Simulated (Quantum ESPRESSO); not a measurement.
**The (110) face of zinc-blende ZnS (10-atom slab): surface electronic structure**

How far below the vacuum do the levels of the (110) face of zinc-blende ZnS (10-atom slab) lie, and where along the normal do they sit?

Calculated with Quantum ESPRESSO 7.5; DFT, PBEsol, plane waves, ultrasoft GBRV pseudopotentials, scalar-relativistic.

Most raw output is cut from this account.

## Step 1: The structure

The cell holds 10 atoms: 5 S and 5 Zn. Its edges and angles: a = 3.825 Å, b = 5.409 Å, c = 21.949 Å, α = 90.0°, β = 90.0°, γ = 90.0°. It derives from ZnS. How the cell was made: stoichiometric; both faces alike; atomic planes: 5. Regions: L1, 2 atoms (1 Zn and 1 S); L2, 2 atoms (1 Zn and 1 S); L3, 2 atoms (1 Zn and 1 S); rest, 4 atoms (2 Zn and 2 S). Vacuum lies along c.

## Step 2: Relaxing the atoms

The cut or typed positions aren't at rest, and spectra shift with geometry, so the relaxation comes first. 2 atoms are held to stand for the bulk.

relax.in reads:

```
&control
  calculation = 'relax'
  prefix = 'pes'
  outdir = './tmp'
  pseudo_dir = './pp'
  tprnfor = .true.
  nstep = 45
  forc_conv_thr = 0.00117
/
&system
  ibrav = 0
  nat = 10
  ntyp = 2
  ecutwfc = 40.0
  ecutrho = 200.0
  occupations = 'smearing'
  nbnd = 75
  smearing = 'fd'
  degauss = 0.00147
/
&electrons
  conv_thr = 6e-08
  mixing_beta = 0.3
  electron_maxstep = 120
  mixing_mode = 'local-TF'
/
&ions
/
ATOMIC_SPECIES
S 32.0600 s_pbesol_v1.4.uspp.F.UPF
Zn 65.3800 zn_pbesol_v1.uspp.F.UPF
CELL_PARAMETERS angstrom
 3.824740579 0.000000000 0.000000000
 0.000000000 5.409000000 0.000000000
 0.000000000 0.000000000 21.949481159
ATOMIC_POSITIONS crystal
S 0.500000000 0.250000000 0.681085856
Zn 0.000000000 0.000000000 0.662862190
Zn 0.500000000 0.500000000 0.587125991
S 1.000000000 0.750000000 0.587125991
Zn 0.000000000 0.000000000 0.500000000 0 0 0
S 0.500000000 0.250000000 0.500000000 0 0 0
Zn 0.500000000 0.500000000 0.412874009
S 1.000000000 0.750000000 0.412874009
Zn 0.000000000 0.000000000 0.337137810
S 0.500000000 0.250000000 0.318914144
K_POINTS automatic
6 4 1 0 0 0
```

Started as:

```bash
OMP_NUM_THREADS=1 mpirun -n 4 pw.x -nk 2 -in relax.in > relax.out
```

Wall time 26 min (4 MPI ranks of Intel Xeon 6975P-C (Granite Rapids), shared host).

The run was cut off at its time limit.

## Step 3: Self-consistent run

The self-consistent run comes first.

scf.in reads:

```
&control
  calculation = 'scf'
  prefix = 'pes'
  outdir = './tmp'
  pseudo_dir = './pp'
  tprnfor = .true.
/
&system
  ibrav = 0
  nat = 10
  ntyp = 2
  ecutwfc = 40.0
  ecutrho = 200.0
  occupations = 'smearing'
  nbnd = 78
  smearing = 'fd'
  degauss = 0.00147
/
&electrons
  conv_thr = 6e-08
  mixing_beta = 0.3
  electron_maxstep = 120
  mixing_mode = 'local-TF'
/
ATOMIC_SPECIES
S 32.0600 s_pbesol_v1.4.uspp.F.UPF
Zn 65.3800 zn_pbesol_v1.uspp.F.UPF
CELL_PARAMETERS angstrom
 3.824740460 0.000000000 0.000000000
 0.000000000 5.409001500 0.000000000
 0.000000000 0.000000000 21.949481740
ATOMIC_POSITIONS crystal
S 0.500000000 0.259494120 0.676596890
Zn 0.000000000 0.064948620 0.651319580
Zn 0.500000000 0.493274230 0.588773520
S 1.000000000 0.741510200 0.585040570
Zn 0.000000000 0.000000000 0.500000000
S 0.500000000 0.250000000 0.500000000
Zn 0.500000000 0.493274230 0.411226480
S 1.000000000 0.741510200 0.414959430
Zn 0.000000000 0.064948620 0.348680420
S 0.500000000 0.259494120 0.323403110
K_POINTS automatic
8 6 1 0 0 0
```

Started as:

```bash
OMP_NUM_THREADS=1 mpirun -n 4 pw.x -nk 4 -in scf.in > scf.out
```

Run time: 2 min. Hardware: 4 MPI ranks; 7.8 min of CPU time.

This step gave:

| Item | Value |
| --- | --- |
| free energy | -33017.6865 eV |
| Fermi energy | 1.316 eV |
| gap on the k-mesh | 2.385 eV |

## Step 4: Planar potential and vacuum level

pp.x writes the bare plus Hartree potential and average.x takes its planar mean, whose flat part in the vacuum is the vacuum level.

pp.in reads:

```
&inputpp
  prefix = 'pes'
  outdir = './tmp'
  filplot = 'v.dat'
  plot_num = 11
/
```

average.in reads:

```
1
v.dat
1.0
400
3
3.779
```

Started as:

```bash
OMP_NUM_THREADS=1 pp.x -in pp.in > pp.out
OMP_NUM_THREADS=1 average.x < average.in > average.out
```

Elapsed: 3.9 s, on 1 MPI rank.

This step gave:

* ionisation potential, upper face: 6.089 eV
* upper vacuum level less the lowest empty level (Kohn–Sham affinity): 3.705 eV
* ionisation potential, lower face: 6.089 eV

The planar mean, electrostatic potential oscillates, so the rows of the table below give means over windows of 1.81 Å about each position, cut where the curve ends. Its maxima inside the range that stand out by 2 % of the span (Å: eV): 8.2: -0.885, 10.0: 1.50, 11.9: 1.50, 13.7: -0.885. Its minima: 7.3: -5.93, 9.1: -8.29, 11.0: -7.98, 12.9: -8.29, 14.7: -5.93.

From the valence-band maximum. The planar mean, electrostatic potential by z; means over each step:

| z (Å) | planar mean, electrostatic potential (eV) |
| --- | --- |
| 0.91 | 6.09 |
| 2.71 | 6.09 |
| 4.52 | 6.06 |
| 6.33 | 1.91 |
| 8.14 | -3.85 |
| 9.95 | -2.95 |
| 11.76 | -2.94 |
| 13.57 | -4.13 |
| 15.38 | 0.440 |
| 17.20 | 6.03 |
| 19.00 | 6.09 |
| 20.81 | 6.09 |

## Step 5: Projected DOS and spectra

projwfc.x splits the states by atom and shell, which the spectra need, since each shell has its own cross section.

projwfc.in reads:

```
&projwfc
  prefix = 'pes'
  outdir = './tmp'
  filpdos = 'pes'
  ngauss = 0
  degauss = 0.00882
  DeltaE = 0.05
  Emin = -28.68
  Emax = 13.32
/
```

Started as:

```bash
OMP_NUM_THREADS=1 mpirun -n 4 projwfc.x -in projwfc.in > projwfc.out
```

It took 2.9 s on 4 MPI ranks.

Numbers from this step:

| Item | Value |
| --- | --- |
| zero of energy | valence-band maximum |
| gap from the DOS mesh | 2.385 eV |
| share of occupied states in no projected shell | 0.0024 of the occupied states in the window |

The DOS has structure finer than the step of the table below, so its rows give means over 1 eV, whole bins alone (the curve runs from -14.8 to 6.08 eV). Peaks (eV: height): total -11.6: 9.62, -5.9: 69.2, -1.1: 11.2, 4.5: 8.91; Zn 3d -5.9: 67.3; S 3p -6.3: 4.87, -2.2: 6.19, -1.1: 8.8, -0.6: 7.24; S 3s -12.0: 6.30, -11.6: 6.80, 3.9: 1.05; Zn 4p -11.6: 1.87, 3.8: 3.56, 4.4: 3.02, 5.1: 2.26.

Table of DOS by E, zero at the valence-band maximum; means over each step; values in states/eV/cell:

| E (eV) | total | Zn 3d | S 3p | S 3s | Zn 4p | Zn 4s |
| --- | --- | --- | --- | --- | --- | --- |
| -14 | 0 | 0 | 0 | 0 | 0 | 0 |
| -13 | 1.58 | 0.0326 | 0.00640 | 0.973 | 0.316 | 0.244 |
| -12 | 7.94 | 0.384 | 0.0410 | 5.49 | 1.58 | 0.431 |
| -11 | 0.483 | 0.0294 | 0.00299 | 0.345 | 0.0947 | 0.0103 |
| -10 | 0 | 0 | 0 | 0 | 0 | 0 |
| -9 | 0 | 0 | 0 | 0 | 0 | 0 |
| -8 | 0 | 0 | 0 | 0 | 0 | 0 |
| -7 | 1.67 | 1.39 | 0.215 | 0.00179 | 0.0165 | 0.0444 |
| -6 | 47.5 | 44.3 | 2.18 | 0.161 | 0.391 | 0.397 |
| -5 | 3.08 | 1.17 | 1.05 | 0.0910 | 0.235 | 0.515 |
| -4 | 5.08 | 0.855 | 2.46 | 0.191 | 0.350 | 1.20 |
| -3 | 4.18 | 0.430 | 2.50 | 0.174 | 0.639 | 0.423 |
| -2 | 7.57 | 0.510 | 5.34 | 0.133 | 1.23 | 0.310 |
| -1 | 8.88 | 0.571 | 7.10 | 0.0835 | 0.946 | 0.135 |
| 0 | 2.05 | 0.148 | 1.78 | 0.0119 | 0.0889 | 0.0111 |
| 1 | 0 | 0 | 0 | 0 | 0 | 0 |
| 2 | 0.0373 | 2.9e-4 | 0.00521 | 0.00896 | 0.00160 | 0.0206 |
| 3 | 1.27 | 0.0106 | 0.172 | 0.205 | 0.478 | 0.329 |
| 4 | 6.73 | 0.0420 | 1.12 | 0.659 | 2.60 | 1.73 |
| 5 | 6.25 | 0.0266 | 1.38 | 0.373 | 1.87 | 1.76 |

Sums over each group's atoms; a table of it gives point samples, which can step over narrow peaks. The DOS of the group by E, zero at the valence-band maximum; 7 of 20 lines; values in states/eV:

| E (eV) | other layers: Zn 3d | layer 1: Zn 3d | layer 3: Zn 3d | layer 2: Zn 3d | other layers: S 3p | layer 1: S 3p | layer 2: S 3p |
| --- | --- | --- | --- | --- | --- | --- | --- |
| -14 | 0 | 0 | 0 | 0 | 0 | 0 | 0 |
| -13 | 0.00563 | 0.00378 | 0.00153 | 0.00185 | 0.00204 | 0.00123 | 8.0e-4 |
| -12 | 0.135 | 0.0480 | 0.130 | 0.0870 | 0.0159 | 0.0105 | 0.00541 |
| -11 | 0 | 0 | 0 | 0 | 0 | 0 | 0 |
| -10 | 0 | 0 | 0 | 0 | 0 | 0 | 0 |
| -9 | 0 | 0 | 0 | 0 | 0 | 0 | 0 |
| -8 | 0 | 0 | 0 | 0 | 0 | 0 | 0 |
| -7 | 0 | 0 | 0 | 0 | 0 | 0 | 2.7e-6 |
| -6 | 24.8 | 13.9 | 11.8 | 10.9 | 0.659 | 0.292 | 0.367 |
| -5 | 0.107 | 0.0460 | 0.0473 | 0.0609 | 0.201 | 0.0486 | 0.152 |
| -4 | 0.337 | 0.206 | 0.139 | 0.130 | 0.976 | 0.457 | 0.519 |
| -3 | 0.145 | 0.0479 | 0.106 | 0.0975 | 0.934 | 0.417 | 0.516 |
| -2 | 0.173 | 0.0663 | 0.112 | 0.106 | 1.80 | 0.658 | 1.14 |
| -1 | 0.236 | 0.0976 | 0.0945 | 0.138 | 3.10 | 2.10 | 1.00 |
| 0 | 0.0203 | 0.00973 | 0.00908 | 0.0106 | 0.207 | 0.0998 | 0.107 |
| 1 | 0 | 0 | 0 | 0 | 0 | 0 | 0 |
| 2 | 0 | 0 | 0 | 0 | 1.3e-5 | 1.3e-5 | 0 |
| 3 | 0.00411 | 0.00213 | 0.00292 | 0.00198 | 0.0682 | 0.0508 | 0.0174 |
| 4 | 0.0147 | 0.00677 | 0.00967 | 0.00795 | 0.444 | 0.267 | 0.177 |
| 5 | 0.0108 | 0.00556 | 0.00504 | 0.00520 | 0.520 | 0.276 | 0.244 |
| 6 | 0.00439 | 0.00215 | 0.00177 | 0.00224 | 0.253 | 0.139 | 0.114 |

This run's widths, added to any smearing of the DOS itself: Gaussian 0.2 eV, Lorentzian 0.05 eV plus 0.05 an eV of depth. Intensity against binding energy, zero at the valence-band maximum; values in % of the maximum within 13 eV:

| binding energy (eV) | 21.2 eV | 40.8 eV | 1486.7 eV | 2984.3 eV | 8047.8 eV |
| --- | --- | --- | --- | --- | --- |
| -1 | 0.961 | 0.195 | 0.208 | 0.275 | 0.370 |
| 0 | 11.3 | 0.867 | 0.929 | 1.22 | 1.32 |
| 1 | 92.5 | 5.91 | 6.39 | 9.01 | 11.0 |
| 2 | 64.6 | 4.51 | 5.33 | 8.17 | 12.6 |
| 3 | 32.2 | 3.57 | 4.30 | 7.42 | 15.0 |
| 4 | 30.5 | 5.38 | 6.50 | 11.5 | 26.6 |
| 5 | 17.6 | 8.66 | 9.17 | 11.2 | 14.4 |
| 6 | 90.6 | 99.3 | 99.3 | 99.3 | 59.6 |
| 7 | 9.87 | 8.66 | 8.71 | 9.03 | 6.51 |
| 8 | 2.00 | 1.84 | 1.89 | 2.21 | 2.38 |
| 9 | 0.902 | 0.939 | 1.02 | 1.54 | 2.61 |
| 10 | 0.525 | 0.875 | 1.05 | 2.20 | 5.04 |
| 11 | - | 2.44 | 3.14 | 8.31 | 21.6 |
| 12 | - | 9.54 | 13.4 | 37.4 | 99.6 |
| 13 | - | 2.87 | 4.28 | 12.0 | 32.6 |
| 14 | - | 0.617 | 0.860 | 2.26 | 5.93 |

Maxima picked by a test of local sharpness, so broad peaks and shoulders can be missing; peaks within 0.45 eV of a curve's cut are left out. Valence peaks, by row:

| photon energy (eV) | binding energy (eV) | height (% of the maximum within 13 eV) | main shell | its share (%) |
| --- | --- | --- | --- | --- |
| 21.2 | 6.098 | 94.03 | Zn 3d | 69.92 |
| 21.2 | 4.398 | 38.4 | S 3p | 89.27 |
| 21.2 | 2.198 | 68.67 | S 3p | 95.64 |
| 21.2 | 1.148 | 100 | S 3p | 97.11 |
| 21.2 | 0.6482 | 84.22 | S 3p | 97.92 |
| 40.8 | 11.85 | 9.812 | S 3s | 88.92 |
| 40.8 | 5.998 | 100 | Zn 3d | 98.57 |
| 40.8 | 2.248 | 5.074 | S 3p | 53.06 |
| 40.8 | 1.148 | 6.434 | S 3p | 66.08 |
| 1487 | 11.95 | 13.48 | S 3s | 88.85 |
| 1487 | 5.998 | 100 | Zn 3d | 98.03 |
| 1487 | 4.498 | 8.857 | Zn 3d | 56.07 |
| 1487 | 2.248 | 6.069 | S 3p | 48.84 |
| 1487 | 1.148 | 7.038 | S 3p | 62.57 |
| 2984 | 11.95 | 37.54 | S 3s | 92.31 |
| 2984 | 5.998 | 100 | Zn 3d | 95.67 |
| 2984 | 4.448 | 14.99 | Zn 4s | 41.28 |
| 2984 | 2.298 | 9.881 | S 3p | 38.56 |
| 2984 | 1.198 | 10.12 | S 3p | 57.04 |
| 8048 | 11.95 | 100 | S 3s | 93.04 |
| 8048 | 5.998 | 59.93 | Zn 3d | 82.06 |
| 8048 | 4.398 | 33.25 | Zn 4s | 72.45 |
| 8048 | 2.348 | 17.49 | Zn 4s | 44.67 |
| 8048 | 1.548 | 13.33 | Zn 4s | 34.42 |

Shapes are the site's partial DOS without matrix elements, which overweights lines from ligand s bands. Table of intensity by emission energy less the core level's binding energy, zero at the valence-band maximum; read off at these points; values in % of the unpolarised maximum:

| emission energy less the core level's binding energy (eV) | S K-beta | S K-beta, E along x | S K-beta, E along y | S K-beta, E along z | S L2,3 | Zn L-alpha |
| --- | --- | --- | --- | --- | --- | --- |
| -14.50 | 0.372 | 0.376 | 0.369 | 0.372 | 3.41 | 0.456 |
| -14.00 | 0.422 | 0.423 | 0.416 | 0.427 | 5.67 | 0.537 |
| -13.50 | 0.495 | 0.489 | 0.484 | 0.513 | 11.6 | 0.660 |
| -13.00 | 0.613 | 0.589 | 0.589 | 0.660 | 30.7 | 0.871 |
| -12.50 | 0.779 | 0.715 | 0.737 | 0.884 | 70.4 | 1.21 |
| -12.00 | 0.946 | 0.801 | 0.872 | 1.16 | 99.5 | 1.53 |
| -11.50 | 0.985 | 0.840 | 0.893 | 1.22 | 71.1 | 1.56 |
| -11.00 | 0.937 | 0.895 | 0.894 | 1.02 | 21.7 | 1.47 |
| -10.50 | 0.993 | 1.01 | 0.984 | 0.982 | 8.79 | 1.58 |
| -10.00 | 1.14 | 1.20 | 1.15 | 1.07 | 4.78 | 1.89 |
| -9.50 | 1.37 | 1.46 | 1.39 | 1.25 | 3.03 | 2.42 |
| -9.00 | 1.71 | 1.86 | 1.76 | 1.53 | 2.11 | 3.25 |
| -8.50 | 2.26 | 2.48 | 2.34 | 1.96 | 1.57 | 4.66 |
| -8.00 | 3.22 | 3.58 | 3.37 | 2.71 | 1.24 | 7.26 |
| -7.50 | 5.22 | 5.89 | 5.56 | 4.22 | 1.04 | 12.8 |
| -7.00 | 10.6 | 12.2 | 11.6 | 8.11 | 0.993 | 27.7 |
| -6.50 | 24.0 | 27.8 | 25.8 | 18.5 | 1.44 | 67.1 |
| -6.22 | 28.3 | 32.3 | 29.4 | 23.3 | 2.16 | 92.6 |
| -6.00 | 25.8 | 29.0 | 26.2 | 22.1 | 3.41 | 99.6 |
| -5.50 | 17.8 | 20.4 | 17.9 | 15.1 | 5.45 | 63.1 |
| -5.00 | 22.5 | 25.9 | 23.2 | 18.3 | 2.38 | 26.5 |
| -4.50 | 35.6 | 39.3 | 36.4 | 31.1 | 4.87 | 14.3 |
| -4.00 | 37.0 | 42.6 | 33.7 | 34.6 | 4.34 | 9.22 |
| -3.50 | 36.1 | 39.2 | 33.6 | 35.4 | 5.16 | 6.34 |
| -3.00 | 46.0 | 48.4 | 46.1 | 43.6 | 4.66 | 4.83 |
| -2.50 | 65.8 | 71.1 | 62.1 | 64.1 | 5.09 | 4.14 |
| -2.00 | 79.4 | 81.7 | 75.4 | 81.3 | 2.92 | 3.58 |
| -1.50 | 93.5 | 86.6 | 93.4 | 100 | 3.07 | 3.30 |
| -1.32 | 98.3 | 87.3 | 99.5 | 108 | 2.74 | 3.23 |
| -1.12 | 99.8 | 84.2 | 103 | 112 | 2.74 | 3.11 |
| -1.00 | 98.0 | 80.7 | 102 | 112 | 2.38 | 3.00 |
| -0.50 | 77.9 | 56.3 | 80.1 | 97.3 | 1.72 | 2.38 |
| 0.00 | 33.8 | 26.5 | 35.0 | 39.8 | 0.311 | 1.47 |
| 0.50 | 12.5 | 10.4 | 12.8 | 14.4 | 0.186 | 0.947 |
| 1.00 | 6.71 | 5.68 | 6.82 | 7.63 | 0.156 | 0.732 |

Window up to 6.1 eV. Shell moments, by row:

| element | shell | occupied states an atom | centre of occupied part (eV) | rms width of occupied part (eV) | centre up to the window's top (eV) | rms width up to the window's top (eV) |
| --- | --- | --- | --- | --- | --- | --- |
| Zn | 4p | 1.177 | -5.848 | 4.649 | -0.5241 | 6.186 |
| Zn | 4s | 0.744 | -5.531 | 3.443 | -0.05869 | 5.572 |
| S | 3s | 1.532 | -11.12 | 2.733 | -8.77 | 6.089 |
| S | 3p | 4.536 | -2.473 | 1.838 | -1.599 | 2.92 |
| Zn | 3d | 9.966 | -5.894 | 1.035 | -5.876 | 1.12 |

Shapes are the site's partial DOS without matrix elements, which overweights lines from ligand s bands. Emission peaks, by row:

| line | energy (eV) | height (%) |
| --- | --- | --- |
| S K-beta | -6.248 | 28.37 |
| S K-beta | -4.248 | 37.77 |
| S K-beta | -1.148 | 100 |
| S K-beta, E along x | -6.248 | 32.37 |
| S K-beta, E along x | -4.148 | 43.29 |
| S K-beta, E along x | -1.348 | 87.37 |
| S K-beta, E along y | -6.248 | 29.55 |
| S K-beta, E along y | -4.398 | 37.15 |
| S K-beta, E along y | -1.098 | 103.1 |
| S K-beta, E along z | -6.148 | 23.46 |
| S K-beta, E along z | -1.098 | 112.3 |
| S L2,3 | -11.95 | 100 |
| S L2,3 | -5.648 | 6.325 |
| S L2,3 | -4.398 | 5.018 |
| S L2,3 | -3.648 | 5.512 |
| Zn L-alpha | -5.998 | 100 |

Broadened DOS, unweighted empty DOS against E, zero at the valence-band maximum; read off at these points:

| E (eV) | broadened DOS, unweighted empty DOS (states/eV/cell) |
| --- | --- |
| -0.97 | 0 |
| -0.77 | 0 |
| -0.57 | 0 |
| -0.47 | 0 |
| -0.27 | 0 |
| -0.07 | 0 |
| 0.03 | 0 |
| 0.13 | 0 |
| 0.23 | 0 |
| 0.43 | 0 |
| 0.63 | 0 |
| 0.83 | 0 |
| 0.93 | 0 |
| 1.13 | 0 |
| 1.33 | 0 |
| 1.53 | 6.9e-5 |
| 1.63 | 3.2e-4 |
| 1.83 | 0.00390 |
| 2.03 | 0.0232 |
| 2.23 | 0.0745 |
| 2.33 | 0.115 |
| 2.53 | 0.250 |
| 2.73 | 0.523 |
| 2.93 | 0.963 |
| 3.03 | 1.25 |
| 3.23 | 2.04 |
| 3.43 | 3.29 |
| 3.63 | 5.04 |
| 3.73 | 5.87 |
| 3.93 | 6.72 |
| 4.13 | 6.92 |
| 4.33 | 7.40 |
| 4.43 | 7.55 |
| 4.63 | 7.16 |
| 4.83 | 6.40 |
| 5.03 | 6.02 |
| 5.13 | 5.91 |
| 5.33 | 5.62 |
| 5.53 | 5.13 |

Recipe: projected DOS times atomic cross section and asymmetry factor (linear light, 0° from the polarisation), occupied states only, a Lorentzian width of 0.05 eV growing by 0.05 eV per eV of binding energy, and a resolution of 0.2 eV. Each atom is damped by exp[−depth/(λ cos θ)], θ = 0° from the normal, λ from the universal curve. Curves are cut 10 eV under the photon energy, above any shell that the free atom's threshold puts out of reach, or at the lower edge of the window: 10.7 eV at 21.2 eV, 14.8 eV at 40.8 eV, 14.8 eV at 1486.7 eV, 14.8 eV at 2984.3 eV and 14.8 eV at 8047.8 eV. Matrix elements of the solid and inelastic losses aren't modelled, nor non-dipole terms, which matter above 3 keV.

How the area divides among the shells (%):

| shell | 21.2 eV | 40.8 eV | 1486.7 eV | 2984.3 eV | 8047.8 eV |
| --- | --- | --- | --- | --- | --- |
| Zn 4p | 1.5 | 0.4 | 1.0 | 1.6 | 1.6 |
| Zn 4s | 0.2 | 1.2 | 3.0 | 7.8 | 20.2 |
| S 3s | 0.0 | 11.6 | 15.0 | 31.4 | 56.2 |
| S 3p | 76.8 | 8.2 | 8.2 | 7.8 | 4.4 |
| Zn 3d | 21.5 | 78.7 | 72.9 | 51.4 | 17.7 |

Cross sections used, in Mb an electron:

| shell | 21.2 eV | 40.8 eV | 1486.7 eV | 2984.3 eV | 8047.8 eV |
| --- | --- | --- | --- | --- | --- |
| Zn 4p | 0.12 | 0.013 | 9.7e-5 | 1.6e-5 | 8.4e-7 |
| Zn 4s | 0.018 | 0.047 | 4.0e-4 | 1.0e-4 | 1.1e-5 |
| S 3s | - | 0.21 | 9.8e-4 | 2.0e-4 | 1.5e-5 |
| S 3p | 1.1 | 0.14 | 2.5e-4 | 2.7e-5 | 8.4e-7 |
| Zn 3d | 0.39 | 0.76 | 0.0011 | 8.5e-5 | 1.5e-6 |

[end of part 1 of 2]

[Logs are printed without paths, hosts, clocks, repeated set-up lines and the standing remarks that a program may print on its own settings, such as how far it seeks lower states.]

[Hosts, paths, dates, database ids (printed as entryN), source tags and the programs' standing remarks are cut or masked in the printed files.]

[Maps of the electrostatic potential energy from the unnamed code leave out the sawtooth potential of an applied field or a dipole correction, so their vacuum need not be flat; work functions include it.]
